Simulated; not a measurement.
## (SrO)1(LiCl)3 [001] superlattice, started as rocksalt type, mode at Γ of 184.5i cm⁻¹, pattern of space group no. 99: energy from the parent against largest atomic shift, fitted and tested on a withheld row

System: (SrO)1(LiCl)3 [001] superlattice, started as rocksalt type, mode at Γ of 184.5i cm⁻¹, pattern of space group no. 99, 3 Cl, 3 Li, 1 O and 1 Sr in the cell. Cell as run: a = 3.543, b = 3.543, c = 10.716 Å, angles 90.0, 90.0, 90.0°, 8 atoms. From the study “(SrO)1(LiCl)3 [001] superlattice, started as rocksalt type: following an unstable mode”.

Method: DFT PBEsol, scalar-relativistic, plane waves, PAW. Settings shared by all rows: cutoff 420 eV. Each path keeps the symmetry of its pattern, so a lower phase may lie along a pattern not tried. The starting cell was built on a prototype and not taken from a measurement, so the phase need not exist.

Results; the value marked ? is withheld:

```csv
largest atomic shift (Å),energy from the parent (meV/atom)
0,0.00
0.04,-0.26
0.08,-1.01
0.14,?
0.22,-5.70
0.32,-6.18
0.45,14.31
```

**Question.** Choose a law, fit it, and give the withheld energy from the parent (largest atomic shift = 0.14 Å).

**Law.** Measured from the parent, where it is zero, the energy is expanded in even powers of the amplitude, as for a mode whose two signs are alike. In symbols, E = c2 u² + c4 u⁴ + c6 u⁶, with energy from the parent in meV/atom.

**Fit.** Least squares on 5 rows gives c2 = -161.528, c4 = 826.039 and c6 = 1583.22.

```csv
largest atomic shift (Å),computed,fit,computed − fit
0.04,-0.26,-0.256,-0.004
0.08,-1.01,-1.000,-0.010
0.22,-5.70,-5.703,0.003
0.32,-6.18,-6.179,-0.001
0.45,14.31,14.310,0.000
```

The quadratic term is negative, so the parent is unstable along this mode; the fit's minimum lies at u = 0.282 Å, 6.83 meV/atom down.

**Prediction.** At largest atomic shift = 0.14 Å the law predicts -2.837 meV/atom. The computed value is -2.85 meV/atom, 0.013 below the prediction. The row lies between fitted rows, so this is an interpolation. The miss is 2.6 times the rms residual of the fit, 0.005.

Measured cost of this study's runs, whether or not they are used above (PBEsol, SrLi3Cl3O, 8 atoms, cutoff 420 eV), all on 8 threads of Arm Neoverse V1, shared host:

| run | k-mesh | runs | wall time |
| --- | --- | --- | --- |
| SCF | 6×6×2 | 1 | 1.2 s |
| cell relaxation | 6×6×2 | 2 | 5.2 to 7 s each |
| cell relaxation | 8×8×2 | 1 | 5.4 s |
| DFPT phonons and Raman tensors | 8×8×2 | 1 | 2.6 min |
| SCF | 8×8×2 | 7 | 1.4 to 2 s each |

[Logs are printed without paths, hosts, clocks, repeated set-up lines and the standing remarks that a program may print on its own settings, such as how far it seeks lower states.]

[Hosts, paths, dates, database ids (printed as entryN), source tags and the programs' standing remarks are cut or masked in the printed files.]
